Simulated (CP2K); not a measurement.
# Core excitations of butanone, part 2 of 2

Aim: the absorption lines of gas-phase butanone (C K edge), atom by atom, and how they depend on functional, basis and the core-level correction.

CP2K 2026.2; core excitations of butanone by linear-response TDDFT with core-valence separation.

So far. Step 2 (Geometry): The optimisation converged. Bond lengths (Å): C1–C2 1.539, C2–C3 1.523, C3–C4 1.517, C3–O5 1.227, C–H 1.095 to 1.102.

**4. GW2X correction, C K edge**

Level of this step: core excitations by linear-response TDDFT with core-valence separation, all-electron GAPW, PBEh(45%), GW2X correction of the core level (CP2K).

Changed: GW2X switched on. The orbitals of the earlier run with this functional and basis are copied in, so most of the SCF is skipped.

Input file run.inp:

```
&GLOBAL
  PROJECT mol
  RUN_TYPE ENERGY
  PRINT_LEVEL LOW
  PREFERRED_DIAG_LIBRARY SCALAPACK
&END GLOBAL
&FORCE_EVAL
  &DFT
    BASIS_SET_FILE_NAME EMSL_BASIS_SETS
    POTENTIAL_FILE_NAME POTENTIAL
    AUTO_BASIS RI_XAS MEDIUM
    CHARGE 0
    &MGRID
      CUTOFF 300
      REL_CUTOFF 50
      NGRIDS 5
    &END MGRID
    &QS
      METHOD GAPW
    &END QS
    &POISSON
      PERIODIC NONE
      PSOLVER WAVELET
    &END POISSON
    &SCF
      SCF_GUESS RESTART
      EPS_SCF 1.0E-07
      MAX_SCF 60
    &END SCF
    &XC
      &XC_FUNCTIONAL
        &HYB_GGA_XC_PBEH
          _BETA 0.45
        &END HYB_GGA_XC_PBEH
      &END XC_FUNCTIONAL
      &HF
        FRACTION 0.45
        &MEMORY
          MAX_MEMORY 6000
        &END MEMORY
      &END HF
    &END XC
    &XAS_TDP
      &DONOR_STATES
        DEFINE_EXCITED BY_INDEX
        ATOM_LIST 1 2 3 4
        STATE_TYPES 1s 1s 1s 1s
        N_SEARCH 5
        LOCALIZE
      &END DONOR_STATES
      TAMM_DANCOFF T
      N_EXCITED 30
      GRID C 150 200
      &KERNEL
        RI_REGION 3
        &XC_FUNCTIONAL
          &HYB_GGA_XC_PBEH
            _BETA 0.45
          &END HYB_GGA_XC_PBEH
        &END XC_FUNCTIONAL
        &EXACT_EXCHANGE
          FRACTION 0.45
        &END EXACT_EXCHANGE
      &END KERNEL
      &GW2X
      &END GW2X
    &END XAS_TDP
    &LOCALIZE
    &END LOCALIZE
  &END DFT
  &SUBSYS
    &CELL
      ABC 14 14 14
      PERIODIC NONE
    &END CELL
    &TOPOLOGY
      &CENTER_COORDINATES
      &END CENTER_COORDINATES
    &END TOPOLOGY
    &COORD
      C     1.573933    0.276887   -0.387886
      C     0.626617   -0.667083    0.373358
      C    -0.789412   -0.635057   -0.185106
      C    -1.655811    0.550785    0.194292
      O    -1.210154   -1.531063   -0.910724
      H     2.588390    0.218736    0.027859
      H     1.248055    1.323842   -0.322523
      H     1.627683    0.002647   -1.449906
      H     0.986314   -1.701267    0.300107
      H     0.603033   -0.383146    1.437289
      H    -1.136088    1.501481    0.001883
      H    -1.859988    0.519447    1.276739
      H    -2.602572    0.523790   -0.355381
    &END COORD
    &KIND C
      BASIS_SET aug-cc-pVDZ
      POTENTIAL ALL
    &END KIND
    &KIND O
      BASIS_SET aug-cc-pVDZ
      POTENTIAL ALL
    &END KIND
    &KIND H
      BASIS_SET aug-cc-pVDZ
      POTENTIAL ALL
    &END KIND
  &END SUBSYS
&END FORCE_EVAL
```

On the command line:

```bash
OMP_NUM_THREADS=2 cp2k.psmp -i run.inp -o run.out
```

Numbers of over 12 decimals in the logs are rounded to 6 here.

Output:

```text
 [... SCF ...]
 Total energy:                                              -232.244584
 [...]
  # Start of calculations for donor state of type 1s for atom   2 of kind C
    The following localized MO(s) have been associated with the donor state(s)
    based on the overlap with the components of a minimal STO basis:
                                             Spin   MO index     overlap(sum)
                                                1          3          0.98911
    The next best overlap for spin 1 is 0.00000 for MO with index    1
    Mulliken population analysis retricted to the associated MO(s) yields:
                                                  Spin  MO index     charge
                                                     1         3      0.989
    - GW2X correction for donor MO with spin  1 and MO index    3:
                             iteration                convergence (eV)
                                     1                       11.565468
                                     2                        1.387323
                                     3                        0.009674
      Final GW2X shift for this donor MO (eV):   6.129258
    Calculations done:
    First singlet XAS excitation energy (eV):                289.157970
    Ionization potentials for XPS (GW2X):                    292.310438
  # Start of calculations for donor state of type 1s for atom   3 of kind C
    The following localized MO(s) have been associated with the donor state(s)
    based on the overlap with the components of a minimal STO basis:
                                             Spin   MO index     overlap(sum)
                                                1          2          0.99070
    The next best overlap for spin 1 is 0.00000 for MO with index    1
    Mulliken population analysis retricted to the associated MO(s) yields:
                                                  Spin  MO index     charge
                                                     1         2      0.990
    - GW2X correction for donor MO with spin  1 and MO index    2:
                             iteration                convergence (eV)
                                     1                       11.219104
[...]
Final GW2X shift for this donor MO (eV):   6.581816
    Calculations done:
    First singlet XAS excitation energy (eV):                288.457049
    Ionization potentials for XPS (GW2X):                    295.087236
  # Computing the RI 3-center Exchange integrals for batch    2(/   2) of 2 atoms of kind: C
  # Start of calculations for donor state of type 1s for atom   1 of kind C
    The following localized MO(s) have been associated with the donor state(s)
    based on the overlap with the components of a minimal STO basis:
                                             Spin   MO index     overlap(sum)
                                                1          5          0.99117
    The next best overlap for spin 1 is 0.00000 for MO with index    1
    Mulliken population analysis retricted to the associated MO(s) yields:
                                                  Spin  MO index     charge
                                                     1         5      0.991
    - GW2X correction for donor MO with spin  1 and MO index    5:
                             iteration                convergence (eV)
[...]
Final GW2X shift for this donor MO (eV):   6.308409
    Calculations done:
    First singlet XAS excitation energy (eV):                289.927390
    Ionization potentials for XPS (GW2X):                    292.360285
  # Start of calculations for donor state of type 1s for atom   4 of kind C
    The following localized MO(s) have been associated with the donor state(s)
    based on the overlap with the components of a minimal STO basis:
                                             Spin   MO index     overlap(sum)
                                                1          4          0.99069
    The next best overlap for spin 1 is 0.00000 for MO with index    1
    Mulliken population analysis retricted to the associated MO(s) yields:
                                                  Spin  MO index     charge
                                                     1         4      0.990
    - GW2X correction for donor MO with spin  1 and MO index    4:
                             iteration                convergence (eV)
[...]
2                        1.320960
                                     3                        0.008720
      Final GW2X shift for this donor MO (eV):   6.411195
    Calculations done:
    First singlet XAS excitation energy (eV):                289.326341
    Ionization potentials for XPS (GW2X):                    292.473294
  !===========================================================================!
  !     End of TDDFPT driven X-rays absorption spectroscopy calculations      !
  !===========================================================================!
 ENERGY| Total FORCE_EVAL ( QS ) energy [hartree]           -231.011160
```

It took 31 s on 2 threads of Arm Neoverse V2, shared host; peak memory 2.3 GiB; 56 s of CPU time.

The closing ENERGY line (-231.011 Ha) differs from the SCF total energy (-232.245 Ha); it is printed after the GW2X step and isn't used here.

Against PBEh(45%) in aug-cc-pVDZ, the leading lines move by +6.31 eV (C1, to 290.23), +6.13 eV (C2, to 290.27), +6.58 eV (C3, to 288.46) and +6.41 eV (C4, to 291.06).

```csv
atom,GW2X shift (eV),core ionisation energy (eV),leading line (eV),term value (eV)
C1,6.31,292.36,290.23,2.13
C2,6.13,292.31,290.27,2.04
C3,6.58,295.09,288.46,6.63
C4,6.41,292.47,291.06,1.41
```

**5. Another basis, C K edge**

Changed: basis from aug-cc-pVDZ to 6-311G**.

Input file run.inp:

```
&GLOBAL
  PROJECT mol
  RUN_TYPE ENERGY
  PRINT_LEVEL LOW
  PREFERRED_DIAG_LIBRARY SCALAPACK
&END GLOBAL
&FORCE_EVAL
  &DFT
    BASIS_SET_FILE_NAME EMSL_BASIS_SETS
    POTENTIAL_FILE_NAME POTENTIAL
    AUTO_BASIS RI_XAS MEDIUM
    CHARGE 0
    &MGRID
      CUTOFF 300
      REL_CUTOFF 50
      NGRIDS 5
    &END MGRID
    &QS
      METHOD GAPW
    &END QS
    &POISSON
      PERIODIC NONE
      PSOLVER WAVELET
    &END POISSON
    &SCF
      SCF_GUESS ATOMIC
      EPS_SCF 1.0E-07
      MAX_SCF 60
    &END SCF
    &XC
      &XC_FUNCTIONAL
        &HYB_GGA_XC_PBEH
          _BETA 0.45
        &END HYB_GGA_XC_PBEH
      &END XC_FUNCTIONAL
      &HF
        FRACTION 0.45
        &MEMORY
          MAX_MEMORY 6000
        &END MEMORY
      &END HF
    &END XC
    &XAS_TDP
      &DONOR_STATES
        DEFINE_EXCITED BY_INDEX
        ATOM_LIST 1 2 3 4
        STATE_TYPES 1s 1s 1s 1s
        N_SEARCH 5
        LOCALIZE
      &END DONOR_STATES
      TAMM_DANCOFF T
      N_EXCITED 30
      GRID C 150 200
      &KERNEL
        RI_REGION 3
        &XC_FUNCTIONAL
          &HYB_GGA_XC_PBEH
            _BETA 0.45
          &END HYB_GGA_XC_PBEH
        &END XC_FUNCTIONAL
        &EXACT_EXCHANGE
          FRACTION 0.45
        &END EXACT_EXCHANGE
      &END KERNEL
    &END XAS_TDP
    &LOCALIZE
    &END LOCALIZE
  &END DFT
  &SUBSYS
    &CELL
      ABC 14 14 14
      PERIODIC NONE
    &END CELL
    &TOPOLOGY
      &CENTER_COORDINATES
      &END CENTER_COORDINATES
    &END TOPOLOGY
    &COORD
      C     1.573933    0.276887   -0.387886
      C     0.626617   -0.667083    0.373358
      C    -0.789412   -0.635057   -0.185106
      C    -1.655811    0.550785    0.194292
      O    -1.210154   -1.531063   -0.910724
      H     2.588390    0.218736    0.027859
      H     1.248055    1.323842   -0.322523
      H     1.627683    0.002647   -1.449906
      H     0.986314   -1.701267    0.300107
      H     0.603033   -0.383146    1.437289
      H    -1.136088    1.501481    0.001883
      H    -1.859988    0.519447    1.276739
      H    -2.602572    0.523790   -0.355381
    &END COORD
    &KIND C
      BASIS_SET 6-311G**
      POTENTIAL ALL
    &END KIND
    &KIND O
      BASIS_SET 6-311G**
      POTENTIAL ALL
    &END KIND
    &KIND H
      BASIS_SET 6-311G**
      POTENTIAL ALL
    &END KIND
  &END SUBSYS
&END FORCE_EVAL
```

Output:

```text
 [... SCF ...]
 Total energy:                                              -232.272154
 [...]
  # Start of calculations for donor state of type 1s for atom   2 of kind C
    The following localized MO(s) have been associated with the donor state(s)
    based on the overlap with the components of a minimal STO basis:
                                             Spin   MO index     overlap(sum)
                                                1          3          0.99893
[...]
Mulliken population analysis retricted to the associated MO(s) yields:
                                                  Spin  MO index     charge
                                                     1         5      1.000
    Calculations done:
    First singlet XAS excitation energy (eV):                282.732093
  !===========================================================================!
  !     End of TDDFPT driven X-rays absorption spectroscopy calculations      !
  !===========================================================================!
 ENERGY| Total FORCE_EVAL ( QS ) energy [hartree]           -232.272154
```

Wall time 40 s (2 threads); peak memory 1.6 GiB; 69 s of CPU time.

Against PBEh(45%) in aug-cc-pVDZ, the leading lines move by +0.32 eV (C1, to 284.24), +0.37 eV (C2, to 284.51), -0.25 eV (C3, to 281.63) and +0.29 eV (C4, to 284.94); the strength of C1's goes from 0.0134 to 0.0156.

```csv
atom,energy (eV),states,"strength, one atom"
C1 (bonded to C and 3 H),283.50,1,0.0070
,284.24,1,0.0156
,284.97,1,0.0395
,285.14,1,0.0385
C2 (bonded to 2 C and 2 H),284.51,1,0.0203
,285.10,1,0.0348
,285.90,1,0.0097
,286.57,1,0.0143
C3 (bonded to 2 C and O),281.63,1,0.0732
,288.63,1,0.0020
,288.87,1,0.0021
,288.96,1,0.0095
C4 (bonded to C and 3 H),284.16,1,0.0128
,284.94,1,0.0399
,285.15,1,0.0375
,286.70,1,0.0199
```

**6. The C K edge level by level**

```csv
level,exact exchange (%),C1 (eV),C2 (eV),C3 (eV),C4 (eV)
PBEh(45%),45,283.92*,284.14,281.88,284.65*
PBEh(45%) + GW2X,45,290.23*,290.27,288.46,291.06*
```

Leading lines; a star marks one with a weaker line over the strength cut below it.

**7. What came out**

```yaml
c_1s_ionisation_energy_pbeh_45_gw2x: C1 292.36, C2 292.31, C3 295.09 and C4 292.47 eV
c_k_edge_leading_lines_pbeh_45_gw2x: C1 290.23 eV, C2 290.27 eV, C3 288.46 eV and C4 291.06 eV
```

What this shows: At PBEh(45%) + GW2X the leading lines run from C3 (bonded to 2 C and O) to C4 (bonded to C and 3 H) over 2.60 eV. Not shown: BHandHLYP at the C K edge, which gave a spurious low root or one that runs against the share of exact exchange. Lines are vertical, at one geometry, with no vibrational structure. GW2X ionisation energies and lines can be off by 1 to 2 eV either way, and a good line position may hide errors that cancel. These values hold no scalar relativity, about 0.1 eV for C 1s. Rydberg lines, and the discretised continuum above threshold, depend on the basis and the box.

[Banner, clock and machine lines of the logs are left out without a mark of their own.]

[Logs are printed without paths, hosts, clocks, repeated set-up lines and the standing remarks that a program may print on its own settings, such as how far it seeks lower states.]

[Hosts, paths, dates, database ids (printed as entryN), source tags and the programs' standing remarks are cut or masked in the printed files.]
